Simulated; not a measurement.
## NaBe2TlSb2 (built on the sites of a database entry of NaBeSb): relaxing the cell for a phonon run: bringing the structure to rest, k-mesh 12×12×4, smearing width 0.1 eV

DFT PBEsol, scalar-relativistic, plane waves, PAW.

The structure was built from a prototype and need not be the compound's stable phase.

Symmetry: P-3m1, No. 164, trigonal system. The conventional cell has a = 4.037 Å, b = 4.037 Å, c = 9.079 Å, α = 90.00°, β = 90.00°, γ = 120.00°. Na has 6 Be at 3.25 Å and 6 Sb at 3.25 Å nearest. Nearest to Tl lie 6 Be at 3.25 Å and 6 Sb at 3.25 Å. Nearest to Be lie 3 Sb at 2.33 Å and 3 Tl at 3.25 Å and 3 Na at 3.25 Å. Nearest to Sb lie 3 Be at 2.33 Å and 3 Tl at 3.25 Å and 3 Na at 3.25 Å. Farther neighbours are not listed.

Relaxation path:

```
step  energy less that of the first step (eV)  largest force component (eV/Å)  pressure (GPa)  volume (Å³)
   1                                   0.0000                          0.4854            5.90       128.12
   2                                  -0.3081                          0.1310           -0.01       142.61
   3                                  -0.3306                          0.0194           -0.09       144.50
   4                                  -0.3339                          0.0052            0.01       145.14
   5                                  -0.3339                          0.0007            0.00       145.13
  6*                                  -0.3371                          0.0009            0.01       145.13
```

Relaxation steps marked * repeat the geometry before them on a plane-wave basis chosen anew for their cell, so energy and pressure can jump there.

The run keeps the 12 symmetry operations that it works with, so distortions that break them were not tested.

```
conventional cell, symmetrised  before  after   change
                         a (Å)   4.037  4.130   +2.3 %
                         b (Å)   4.037  4.130   +2.3 %
                         c (Å)   9.079  9.826   +8.2 %
              volume (Å³/atom)   21.35  24.19  +13.3 %
```

The atoms that moved most (Å, as changes of fractional coordinates times the final cell):

```
atom     dx     dy      dz  length
 Be4  0.000  0.000  -0.134   0.134
 Be3  0.000  0.000   0.134   0.134
 Sb5  0.000  0.000  -0.118   0.118
 Sb6  0.000  0.000   0.118   0.118
```

This step gave:

```
pressure           : 0.01168 GPa
volume per atom    : 24.19 Å³
gap on the k-mesh  : 0.3428 eV
direct gap on mesh : 1.190 eV
```

Valence density in the ac plane at fractional y = 0.000, with atoms of Na and Tl within 0.2 Å of it. It is the smooth field of the valence electrons, not physical close to the nuclei.

Ten steps, logarithmic in the rise over the least value, from '0' (0 e/Å³) to '9' (18 e/Å³), each cell a mean:
```
97310000000158
43100000000013
00000000000000
00001111110000
00001122211000
00001222211000
00001122211000
00000111110000
11100000000011
43210000001133
66431000001356
87531000002467
77531000002467
55321000001245
22110000000112
00000011100000
00001112110000
00001222211000
00001222211000
00001122111000
00000111100000
11000000000001
75200000000036
98410000000169
```
Columns run along a (4.1 Å), rows up along c (9.8 Å). Atoms in or near the plane, at fractional coordinates: Na at (0.00, 0.00), Tl at (0.00, 0.50).

ELF in the ac plane at fractional y = 0.000, with atoms of Na and Tl within 0.2 Å of it. It is the smooth field of the valence electrons, not physical close to the nuclei.

Ten even steps from '_' (0.02) to '@' (0.76), each cell a mean:
```
++##**..____......____::##**
**==..__..--++++==::____::++
______..==##%%%%%%**--..____
____..==##%%@@@@@@%%**--____
____::==%%@@@@@@@@@@**==..__
____::==%%@@@@@@@@@@**==..__
____..--##@@@@@@@@%%**--____
____..::++##@@@@%%**--..____
----::..::--****++--....::--
++++==--::..::::::..::--==++
::--++==--::____..::==++==::
____--++==::____..--==++::__
__..==++==::____..--==++--__
====++==--........::--==++==
====--::..::--==--::::::--==
::......--++##%%##++::......
____..--**%%@@@@@@%%++::____
____..==##@@@@@@@@%%**--..__
____::==%%@@@@@@@@@@##==..__
____::==##@@@@@@@@%%**--..__
____..--**%%@@@@@@##++::____
::..____--++####**++..____..
####--____..----::..____++##
--**##::____....______--##++
```
Columns run along a (4.1 Å), rows up along c (9.8 Å). Atoms in or near the plane, at fractional coordinates: Na at (0.00, 0.00), Tl at (0.00, 0.50).

Electrostatic potential energy in the ac plane at fractional y = 0.000, with atoms of Na and Tl within 0.2 Å of it. With pseudopotentials it is smooth inside the atoms' cores, unlike the true potential.

Ten even steps from '0' (-40 eV) to '9' (10 eV), each cell a mean:
```
01689999999840
67899999999986
99999999999999
99999999999999
99999988899999
99999888899999
99999988899999
99999999999999
99999999999999
55789999999875
00379999998610
10058999997300
00158999998400
12589999998742
78899999999987
99999999999999
99999999999999
99999888899999
99999888899999
99999998999999
99999999999999
88999999999988
24789999999863
00589999999830
```
Columns run along a (4.1 Å; values clipped at the 3rd and 97th percentile), rows up along c (9.8 Å). Atoms in or near the plane, at fractional coordinates: Na at (0.00, 0.00), Tl at (0.00, 0.50).

**Question.** Which input gives these results?

The system, level and task follow from the heading and the kind of results. Meshes, cutoffs and thresholds can't be read from the results; these are the ones that the run used.

Input file input.yaml:

```yaml
crystal:
  lattice:
    - [4.03674, 0.0, 0.0]
    - [-2.01837, 3.49592, 0.0]
    - [0.0, 0.0, 9.07876]
  atoms:
    - { symbol: Na, position: [0.0, 0.0, 0.0] }
    - { symbol: Tl, position: [0.0, 0.0, 0.5] }
    - { symbol: Be, position: [0.3333333333, 0.6666666667, 0.75] }
    - { symbol: Be, position: [0.6666666667, 0.3333333333, 0.25] }
    - { symbol: Sb, position: [0.3333333333, 0.6666666667, 0.25] }
    - { symbol: Sb, position: [0.6666666667, 0.3333333333, 0.75] }
kpoints:
  mp_grid: { grid: [12, 12, 4] }
hamiltonian:
  xc: pbesol
scf:
  occupations: { method: gaussian, width: 0.1 }
output:
  forces: true
  stress: true
  eigenvalues: true
  write_density: true
  write_potential: true
  elf: true
  volumetric_format: npy
relax:
  adjacent_minimum: "off"
  f_tol: 0.005
  max_steps: 80
  cell: { stress_tol: 0.05 }
```

Command:

```console
dft run input.yaml --threads 8 --pin off --max-ram 14336MiB --backend cpu --events-out ev --progress --plain --runs-dir out
```

Measured cost of this study's runs, whether or not they are used above (PBEsol, NaBe2TlSb2, 6 atoms, cutoff 420 eV), all on 8 threads of Arm Neoverse V2, shared host:

| run | k-mesh | runs | wall time |
| --- | --- | --- | --- |
| SCF | 6×6×2 | 1 | 1.3 s |
| cell relaxation | 12×12×4 | 1 | 14 s |
| cell relaxation | 9×9×4 | 2 | 3.2 to 5.7 s each |

[Logs are printed without paths, hosts, clocks, repeated set-up lines and the standing remarks that a program may print on its own settings, such as how far it seeks lower states.]

[Hosts, paths, dates, database ids (printed as entryN), source tags and the programs' standing remarks are cut or masked in the printed files.]
